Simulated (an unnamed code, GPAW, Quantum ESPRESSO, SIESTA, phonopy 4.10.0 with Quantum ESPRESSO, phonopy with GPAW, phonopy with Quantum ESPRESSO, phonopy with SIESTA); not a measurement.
**KZn (Pm-3m): frozen phonons in the unit cell**

Aim: the zone-centre modes of KZn (Pm-3m) from the forces on displaced atoms, in more than one program.

Calculated with Quantum ESPRESSO 7.5; DFT PBE, scalar-relativistic, plane waves, JTH PAW pseudopotentials (first level).

The structure was built from a prototype and need not be the compound's stable phase.

## (1) Starting point

Symmetry: Pm-3m, No. 221, cubic system. The conventional cell has a = 4.356 Å, b = 4.356 Å, c = 4.356 Å, α = 90.00°, β = 90.00°, γ = 90.00°. Nearest to K lie 8 Zn at 3.77 Å. Nearest to Zn lie 8 K at 3.77 Å. Farther neighbours are not listed.

## (2) A first look

A cheap run with smearing and empty bands tells whether the crystal has a gap, which sets the smearing width and the k meshes later on.

This step: DFT PBE, scalar-relativistic, plane waves, PAW; PAW set soft_1 (unnamed code).

Input file input.yaml:

```yaml
crystal:
  lattice:
    - [4.35593061, 0.0, 0.0]
    - [0.0, 4.35593061, 0.0]
    - [0.0, 0.0, 4.35593061]
  atoms:
    - { symbol: K, position: [0.0, 0.0, 0.0] }
    - { symbol: Zn, position: [0.5, 0.5, 0.5] }
kpoints:
  mp_grid: { grid: [4, 4, 4] }
hamiltonian:
  xc: pbe
  pseudopotentials: { kind: paw, paw: { folder: soft_1 } }
scf:
  occupations: { method: gaussian, width: 0.1 }
output:
  forces: true
  stress: true
  eigenvalues: true
```

Launch:

```bash
$ dft run input.yaml --threads 4 --pin off --max-ram 9216MiB --backend cpu --events-out ev --progress --plain --runs-dir out
```

Numbers of over 12 decimals in the logs are rounded to 6 here.

Output:

```text
Engine: dft, aarch64-unknown-linux-gnu
Pseudopotentials: kind: paw
Pseudopotential: K, paw, valence charge 9, recommended cutoff 420 eV (normal), soft_1/K.paw
Pseudopotential: Zn, paw, valence charge 12, recommended cutoff 420 eV (normal), soft_1/Zn.paw
Functional definition: PBE
  parameter kappa = 0.804
  parameter beta = 0.066725
  exchange = pbe_x(kappa = kappa, mu = beta*pi^2/3)
  correlation = pbe_c(beta = beta)
Crystal: 2 atoms, lattice volume = 82.650 Å³
Basis set: ecut = 420 eV, 1575 PW (Γ), exchange–correlation on 60×60×60 points (8 copies of the dense FFT grid, shifted against one another)
Bands: 15, of which v1, the nominal top of the filled ones, is band 11 counted from 1 (10 counted from 0)
Symmetry: 48 space group operations
Space group: Pm-3m (ITA 221), of the structure as read, at distance tolerance 4.4e-5 Å
k-points: 10 of 64
Non-local potential: K, projectors of the file, l = 0: 3, l = 1: 2, l = 2: 2
[...]
E_aug_tail   = -0.000250  (compensation charges beyond the density's cutoff)
  E_ewald      = -1341.492644
  E_smearing   = -0.011051  (= −TS)
  E_closure    = 0.000000  (closes the sum)
  Σ components = -4856.433375   (vs F -4856.433375, Δ=0.00e0)
--- Forces (eV/Å), atoms counted from 1 ---
  atom   1  K     -0.00000000     0.00000000     0.00000000
  atom   2  Zn     0.00000000     0.00000000     0.00000000
  max |Σ_I F_I| component: 6.57e-30 eV/Å
--- Stress (GPa, compression-positive) ---
       -1.001015      -0.000000       0.000000
       -0.000000      -1.001015       0.000000
        0.000000      -0.000000      -1.001015
  P = ⅓ Tr σ = -1.0010 GPa (-10.010 kbar)
--- Band table (eV; the first three rows and the last of 10) ---
  k-point 0: bands = [... 7 lower, -3.7861, -3.7861, -1.4315, 6.4582, 6.4582, 6.6142, 6.6142, 6.6142]
  k-point 1: bands = [... 7 lower, -3.7909, -3.7852, -0.9944, 3.7717, 6.5579, 6.5579, 6.7897, 7.7251]
  k-point 2: bands = [... 7 lower, -3.7852, -3.7843, -0.2943, 2.1805, 6.4861, 6.4861, 7.2927, 9.1214]
  k-point 9: bands = [... 7 lower, -3.7602, -3.7602, 1.2743, 3.8309, 3.8309, 3.8309, 7.4304, 7.4304]
[key lines of the parts left out:]
SCF converged after 9 iterations
Free energy (F): -4856.433375 eV
Fermi energy:    3.633152 eV
```

Wall time 0.37 s (4 threads of Arm Neoverse V2, shared host); peak memory 0.31 GiB.

Worked out from the results:

* pressure: -1.001 GPa
* volume per atom: 41.33 Å³
* gap on the k-mesh: 0 eV

No gap opens on this mesh, so smearing is kept; the start stands at -1.0 GPa.

## (3) Relaxing the cell, Quantum ESPRESSO PBE

A level has its own equilibrium cell, which is sought here; levels that aren't relaxed below take the first one's cell. Plane waves with JTH PAW potentials: the basis doesn't move with the atoms and converges with the cutoff.

This step: DFT PBE, scalar-relativistic, plane waves, JTH PAW pseudopotentials (Quantum ESPRESSO 7.5).

Input file relax.py:

```python
import os
import numpy as np
from ase.io import read, write
from ase.calculators.espresso import Espresso, EspressoProfile
from ase.constraints import FixSymmetry
from ase.optimize import BFGS
from ase.filters import FrechetCellFilter

def calculator(label):
    return Espresso(profile=EspressoProfile(command='mpirun -n 4 pw.x -nk 4', pseudo_dir=os.path.abspath('pseudo')), directory=label,
                    pseudopotentials={'K': 'K.upf', 'Zn': 'Zn.upf'}, kpts=(10, 10, 10),
                    input_data=dict(ecutwfc=68.0, ecutrho=340.0, occupations='smearing', smearing='fd', degauss=0.00735, conv_thr=1e-10,
                                    mixing_beta=0.7, electron_maxstep=200, tprnfor=True, tstress=True))

atoms = read('POSCAR')
atoms.set_constraint(FixSymmetry(atoms, symprec=1e-3))
atoms.calc = calculator('relax')
opt = BFGS(FrechetCellFilter(atoms), trajectory='relax.traj')
if not opt.run(fmax=0.002, steps=80):
    raise RuntimeError('relaxation not converged')
print('cell', atoms.cell.cellpar().round(4), 'volume per atom', round(atoms.get_volume() / len(atoms), 4))
```

Input file POSCAR:

```
K  Zn
 1.0000000000000000
     4.3559306099999997    0.0000000000000000    0.0000000000000000
     0.0000000000000000    4.3559306099999997    0.0000000000000000
     0.0000000000000000    0.0000000000000000    4.3559306099999997
 K   Zn 
   1   1
Direct
  0.0000000000000000  0.0000000000000000  0.0000000000000000
  0.5000000000000000  0.5000000000000000  0.5000000000000000
```

Launch:

```bash
$ python relax.py
```

Output:

```text
[clock times left out]
Step          Energy          fmax
BFGS:    0    -4854.769360        0.192522
BFGS:    1    -4854.770887        0.192070
BFGS:    2    -4854.693427        0.512889
BFGS:    3    -4854.789309        0.045267
BFGS:    4    -4854.789898        0.004447
BFGS:    5    -4854.789898        0.001093
cell [ 4.2054  4.2054  4.2054 90.     90.     90.    ] volume per atom 37.1876
```

The steps of the relaxation:

```csv
step,energy less that of the first step (eV),volume (Å³)
1,0.0000,82.65
2,-0.0015,82.31
3,0.0759,60.98
4,-0.0199,75.85
5,-0.0205,74.52
6,-0.0205,74.38
```

```csv
"conventional cell, symmetrised",before,after,change
a (Å),4.356,4.205,-3.5 %
b (Å),4.356,4.205,-3.5 %
c (Å),4.356,4.205,-3.5 %
volume (Å³/atom),41.33,37.19,-10.0 %
```

The relaxed structure:

```
CELL_PARAMETERS angstrom
4.20542 0.00000 0.00000
0.00000 4.20542 0.00000
0.00000 0.00000 4.20542
ATOMIC_POSITIONS crystal
K 0.00000 0.00000 0.00000
Zn 0.50000 0.50000 0.50000
```

Numbers from this step:

```yaml
volume_per_atom: 37.19 Å³
```

The cutoff is raised for this step, since the stress converges more slowly than the forces and a low one would shrink the cell.

## (4) Forces on displaced atoms, Quantum ESPRESSO PBE (own cell)

At the zone centre all cells move alike, so single atoms of the unit cell are moved, by 0.02 Å along the few directions that symmetry leaves unlike.

Input file forces.py:

```python
import os
import numpy as np
from ase.io import read, write
from ase.calculators.espresso import Espresso, EspressoProfile
from glob import glob

def calculator(label):
    return Espresso(profile=EspressoProfile(command='mpirun -n 4 pw.x -nk 4', pseudo_dir=os.path.abspath('pseudo')), directory=label,
                    pseudopotentials={'K': 'K.upf', 'Zn': 'Zn.upf'}, kpts=(10, 10, 10),
                    input_data=dict(ecutwfc=50.0, ecutrho=250.0, occupations='smearing', smearing='fd', degauss=0.00735, conv_thr=1e-10,
                                    mixing_beta=0.7, electron_maxstep=200, tprnfor=True, tstress=False))

forces = []
for name in sorted(glob('POSCAR-*')):
    atoms = read(name, format='vasp')
    atoms.calc = calculator(name.replace('POSCAR', 'disp'))
    forces.append(atoms.get_forces())
    print(name, 'energy', round(atoms.get_potential_energy(), 6), 'eV  largest force', round(float(abs(forces[-1]).max()), 5), 'eV/A', flush=True)
np.save('forces.npy', np.array(forces))
```

Input file POSCAR:

```
K  Zn
 1.0000000000000000
     4.2054202999999983    0.0000000000000000    0.0000000000000000
     0.0000000000000000    4.2054202999999983    0.0000000000000000
     0.0000000000000000    0.0000000000000000    4.2054202999999983
 K   Zn 
   1   1
Direct
  0.0000000000000000  0.0000000000000000  0.0000000000000000
  0.5000000000000000  0.5000000000000000  0.5000000000000000
```

Input file displace.py:

```python
import phonopy
from phonopy.interface.calculator import read_crystal_structure, write_supercells_with_displacements

cell, info = read_crystal_structure('POSCAR', interface_mode='vasp')
ph = phonopy.Phonopy(cell, supercell_matrix=[1, 1, 1], primitive_matrix='P')
ph.generate_displacements(distance=0.02)
write_supercells_with_displacements('vasp', ph.supercell, ph.supercells_with_displacements)
ph.save('phonopy_disp.yaml')
print(len(ph.supercells_with_displacements), 'displaced supercells of', len(ph.supercell), 'atoms')
```

Launch:

```bash
$ python displace.py
$ python forces.py
```

Output:

```text
POSCAR-001 energy -4854.788822 eV  largest force 0.01562 eV/A
POSCAR-002 energy -4854.788879 eV  largest force 0.01307 eV/A
```

The largest force components lie between 0.013 and 0.016 eV/Å. The forces are taken at 50 Ry, well under the cutoff of the relaxation, so they carry a larger basis error.

## (5) Force constants by phonopy, Quantum ESPRESSO PBE (own cell)

Forces over shifts give the constants, symmetry fills in the rest, and the drift of the forces is removed so that the acoustic modes vanish at Γ.

Input file phonons.py:

```python
import numpy as np
import phonopy

ph = phonopy.load('phonopy_disp.yaml', produce_fc=False, is_nac=False)
f = np.load('forces.npy')
ph.forces = f - f.mean(axis=1, keepdims=True)
ph.produce_force_constants()
ph.symmetrize_force_constants()
ph.run_qpoints([[0, 0, 0]])
print('THz', np.round(ph.qpoints.frequencies[0], 3))
ph.set_irreps([0, 0, 0], degeneracy_tolerance=0.05)
ph.show_irreps()
```

Launch:

```bash
$ python phonons.py
```

Output:

```text
THz [-0.     0.     0.     2.677  2.677  2.677]

-------------------------------
  Irreducible representations
-------------------------------
q-point: [0. 0. 0.]
Point group: m-3m
Point group at q-point: m-3m

Original rotation matrices:

     1         2         3         4         5         6
 --------  --------  --------  --------  --------  --------
  1  0  0  -1  0  0   0 -1  0   0  1  0  -1  0  0   1  0  0
  0  1  0   0 -1  0   1  0  0  -1  0  0   0 -1  0   0  1  0
  0  0  1   0  0 -1   0  0  1   0  0 -1   0  0  1   0  0 -1

     7         8         9        10        11        12
 --------  --------  --------  --------  --------  --------
  0  1  0   0 -1  0   1  0  0  -1  0  0   0 -1  0   0  1  0
 -1  0  0   1  0  0   0 -1  0   0  1  0  -1  0  0   1  0  0
  0  0  1   0  0 -1   0  0 -1   0  0  1   0  0 -1   0  0  1

    13        14        15        16        17        18
 --------  --------  --------  --------  --------  --------
 -1  0  0   1  0  0   0  1  0   0 -1  0   0  0  1   0  0 -1
  0  1  0   0 -1  0   1  0  0  -1  0  0   1  0  0  -1  0  0
  0  0 -1   0  0  1   0  0 -1   0  0  1   0  1  0   0 -1  0

    19        20        21        22        23        24
 --------  --------  --------  --------  --------  --------
  0  0  1   0  0 -1   0  0  1   0  0 -1   0  0  1   0  0 -1
  0 -1  0   0  1  0  -1  0  0   1  0  0   0  1  0   0 -1  0
  1  0  0  -1  0  0   0 -1  0   0  1  0  -1  0  0   1  0  0

    25        26        27        28        29        30
 --------  --------  --------  --------  --------  --------
  0  0 -1   0  0  1   0  0 -1   0  0  1   0  0 -1   0  0  1
  1  0  0  -1  0  0   0 -1  0   0  1  0  -1  0  0   1  0  0
  0 -1  0   0  1  0  -1  0  0   1  0  0   0  1  0   0 -1  0

    31        32        33        34        35        36
 --------  --------  --------  --------  --------  --------
  0  0 -1   0  0  1   0  1  0   0 -1  0   1  0  0  -1  0  0
[...]
37        38        39        40        41        42
 --------  --------  --------  --------  --------  --------
[...]
43        44        45        46        47        48
 --------  --------  --------  --------  --------  --------
[...]
Transformation matrix:

 1.000  0.000  0.000
 0.000  1.000  0.000
 0.000  0.000  1.000

Rotation matrices after transformation matrix:

     E         i        C4        S4       C4^2       sgh
 --------  --------  --------  --------  --------  --------
[...]
C4        S4       C4^2       sgh       C2        sgd
 --------  --------  --------  --------  --------  --------
[...]
C4^2       sgh       C2        sgd       C3        S6
 --------  --------  --------  --------  --------  --------
[...]
C2        sgd       C3        S6        C4        S4
 --------  --------  --------  --------  --------  --------
[...]
C3        S6        C2        sgd       C3        S6
 --------  --------  --------  --------  --------  --------
[...]
C4        S4        C3        S6        C4        S4
 --------  --------  --------  --------  --------  --------
[...]
0  1  0   0 -1  0   0  0  1   0  0 -1   0  0  1   0  0 -1
  1  0  0  -1  0  0   1  0  0  -1  0  0   0 -1  0   0  1  0

    C3        S6        C2        sgd       C3        S6
 --------  --------  --------  --------  --------  --------
  0 -1  0   0  1  0  -1  0  0   1  0  0   0 -1  0   0  1  0
  0  0  1   0  0 -1   0  0  1   0  0 -1   0  0 -1   0  0  1
 -1  0  0   1  0  0   0  1  0   0 -1  0   1  0  0  -1  0  0

    C2        sgd       C3        S6        C4        S4
 --------  --------  --------  --------  --------  --------
 -1  0  0   1  0  0   0  1  0   0 -1  0   1  0  0  -1  0  0
  0  0 -1   0  0  1   0  0 -1   0  0  1   0  0 -1   0  0  1
  0 -1  0   0  1  0  -1  0  0   1  0  0   0  1  0   0 -1  0

Character table:

  1 (  -0.000): T1u
    ( 3,   0.0) ( 3, 180.0) ( 1,   0.0) ( 1, 180.0) ( 1, 180.0) ( 1,   0.0)
    ( 1,   0.0) ( 1, 180.0) ( 1, 180.0) ( 1,   0.0) ( 1, 180.0) ( 1,   0.0)
    ( 1, 180.0) ( 1,   0.0) ( 1, 180.0) ( 1,   0.0) ( 0,   0.0) ( 0,   0.0)
    ( 1, 180.0) ( 1,   0.0) ( 0,   0.0) ( 0,   0.0) ( 1,   0.0) ( 1, 180.0)
    ( 0,   0.0) ( 0,   0.0) ( 1, 180.0) ( 1,   0.0) ( 0,   0.0) ( 0,   0.0)
    ( 1,   0.0) ( 1, 180.0) ( 0,   0.0) ( 0,   0.0) ( 1,   0.0) ( 1, 180.0)
    ( 0,   0.0) ( 0,   0.0) ( 1, 180.0) ( 1,   0.0) ( 0,   0.0) ( 0,   0.0)
    ( 1, 180.0) ( 1,   0.0) ( 0,   0.0) ( 0,   0.0) ( 1,   0.0) ( 1, 180.0)

  4 (   2.677): T1u
    ( 3,   0.0) ( 3, 180.0) ( 1,   0.0) ( 1, 180.0) ( 1, 180.0) ( 1,   0.0)
    ( 1,   0.0) ( 1, 180.0) ( 1, 180.0) ( 1,   0.0) ( 1, 180.0) ( 1,   0.0)
    ( 1, 180.0) ( 1,   0.0) ( 1, 180.0) ( 1,   0.0) ( 0,   0.0) ( 0,   0.0)
    ( 1, 180.0) ( 1,   0.0) ( 0,   0.0) ( 0,   0.0) ( 1,   0.0) ( 1, 180.0)
    ( 0,   0.0) ( 0,   0.0) ( 1, 180.0) ( 1,   0.0) ( 0,   0.0) ( 0,   0.0)
    ( 1,   0.0) ( 1, 180.0) ( 0,   0.0) ( 0,   0.0) ( 1,   0.0) ( 1, 180.0)
    ( 0,   0.0) ( 0,   0.0) ( 1, 180.0) ( 1,   0.0) ( 0,   0.0) ( 0,   0.0)
    ( 1, 180.0) ( 1,   0.0) ( 0,   0.0) ( 0,   0.0) ( 1,   0.0) ( 1, 180.0)
```

Worked out from the results:

| Item | Value |
| --- | --- |
| highest optical zone-centre mode (no LO-TO term) | 89.29 cm⁻¹ |
| lowest optical zone-centre mode | 89.29 cm⁻¹ |

No LO-TO term; unit eigenvectors of the mass-weighted matrix. Modes at Γ, with each element's share of the kinetic energy:

```csv
mode,frequency (cm⁻¹),symmetry,K %,Zn %
1,0.0,T1u,37,63
2,0.0,T1u,37,63
3,0.0,T1u,37,63
4,89.3,T1u,63,37
5,89.3,T1u,63,37
6,89.3,T1u,63,37
```

Displacements in mode 5 (89.3 cm⁻¹), the largest set to 1:
```
K1   0.00  0.00  1.00
Zn2  0.00  0.00 -0.60
```

The lowest optical mode at Γ lies at 89 cm⁻¹.

## (6) The level's own cell, GPAW PBE

A level has its own equilibrium cell, which is sought here; levels that aren't relaxed below take the first one's cell. Plane waves don't move with the atoms and converge with the cutoff; the PAW setups add fixed atomic parts.

This step: DFT PBE, scalar-relativistic, plane waves, GPAW PAW setups (GPAW 26.7.0).

Input file relax.py:

```python
import os
import numpy as np
from ase.io import read, write
from gpaw import GPAW, PW, FermiDirac
from ase.constraints import FixSymmetry
from ase.optimize import BFGS
from ase.filters import FrechetCellFilter

def calculator(label):
    return GPAW(mode=PW(650), xc='PBE', kpts={'size': (10, 10, 10), 'gamma': True}, occupations=FermiDirac(0.1),
                convergence={'forces': 1e-4, 'density': 1e-7}, maxiter=200, txt=label + '.txt')

atoms = read('POSCAR')
atoms.set_constraint(FixSymmetry(atoms, symprec=1e-3))
atoms.calc = calculator('relax')
opt = BFGS(FrechetCellFilter(atoms), trajectory='relax.traj')
if not opt.run(fmax=0.002, steps=80):
    raise RuntimeError('relaxation not converged')
print('cell', atoms.cell.cellpar().round(4), 'volume per atom', round(atoms.get_volume() / len(atoms), 4))
```

POSCAR is that of step 4.

Launch:

```bash
$ mpirun -n 4 gpaw python relax.py
```

Output:

```text
[clock times left out]
Step          Energy          fmax
BFGS:    0       -2.005918        0.006002
BFGS:    1       -2.005920        0.005737
BFGS:    2       -2.005931        0.000028
cell [ 4.2013  4.2013  4.2013 90.     90.     90.    ] volume per atom 37.0795
cell [ 4.2013  4.2013  4.2013 90.     90.     90.    ] volume per atom 37.0795
cell [ 4.2013  4.2013  4.2013 90.     90.     90.    ] volume per atom 37.0795
cell [ 4.2013  4.2013  4.2013 90.     90.     90.    ] volume per atom 37.0795
```

Little changed from the start: no atom moved by 0.005 Å and no cell edge by 0.1 %.

Worked out from the results:

```yaml
volume_per_atom: 37.08 Å³
```

Its volume is 0.3 % below that of the first level. The cutoff is raised for this step, since the stress converges more slowly than the forces and a low one would shrink the cell.

## (7) Displaced cells, GPAW PBE (own cell)

Input file forces.py:

```python
import os
import numpy as np
from ase.io import read, write
from gpaw import GPAW, PW, FermiDirac
from glob import glob
from ase.parallel import parprint, world

def calculator(label):
    return GPAW(mode=PW(600), xc='PBE', kpts={'size': (10, 10, 10), 'gamma': True}, occupations=FermiDirac(0.1),
                convergence={'forces': 1e-4, 'density': 1e-7}, maxiter=200, txt=label + '.txt')

forces = []
for name in sorted(glob('POSCAR-*')):
    atoms = read(name, format='vasp')
    atoms.calc = calculator(name.replace('POSCAR', 'disp'))
    forces.append(atoms.get_forces())
    parprint(name, 'energy', round(atoms.get_potential_energy(), 6), 'eV  largest force', round(float(abs(forces[-1]).max()), 5), 'eV/A', flush=True)
if world.rank == 0:
    np.save('forces.npy', np.array(forces))
```

Input file POSCAR:

```
K  Zn
 1.0000000000000000
     4.2013411000000014    0.0000000000000000    0.0000000000000000
     0.0000000000000000    4.2013411000000014    0.0000000000000000
     0.0000000000000000    0.0000000000000000    4.2013411000000014
 K   Zn 
   1   1
Direct
  0.0000000000000000  0.0000000000000000  0.0000000000000000
  0.5000000000000000  0.5000000000000000  0.5000000000000000
```

displace.py is that of step 4.

Launch:

```bash
$ python displace.py
$ mpirun -n 4 gpaw python forces.py
```

Output:

```text
POSCAR-001 energy -1.978113 eV  largest force 0.01561 eV/A
POSCAR-002 energy -1.978113 eV  largest force 0.0156 eV/A
```

Numbers from this step:

```yaml
net_force_left_over_by_displaced_cell: 3.00e-5, 1.00e-5 eV/Å
```

The largest force component is 0.016 eV/Å.

(Continued in part 2 of 3.)

[Host names and launcher messages were left out of these logs when they were recorded.]

[Logs are printed without paths, hosts, clocks, repeated set-up lines and the standing remarks that a program may print on its own settings, such as how far it seeks lower states.]

[Hosts, paths, dates, database ids (printed as entryN), source tags and the programs' standing remarks are cut or masked in the printed files.]
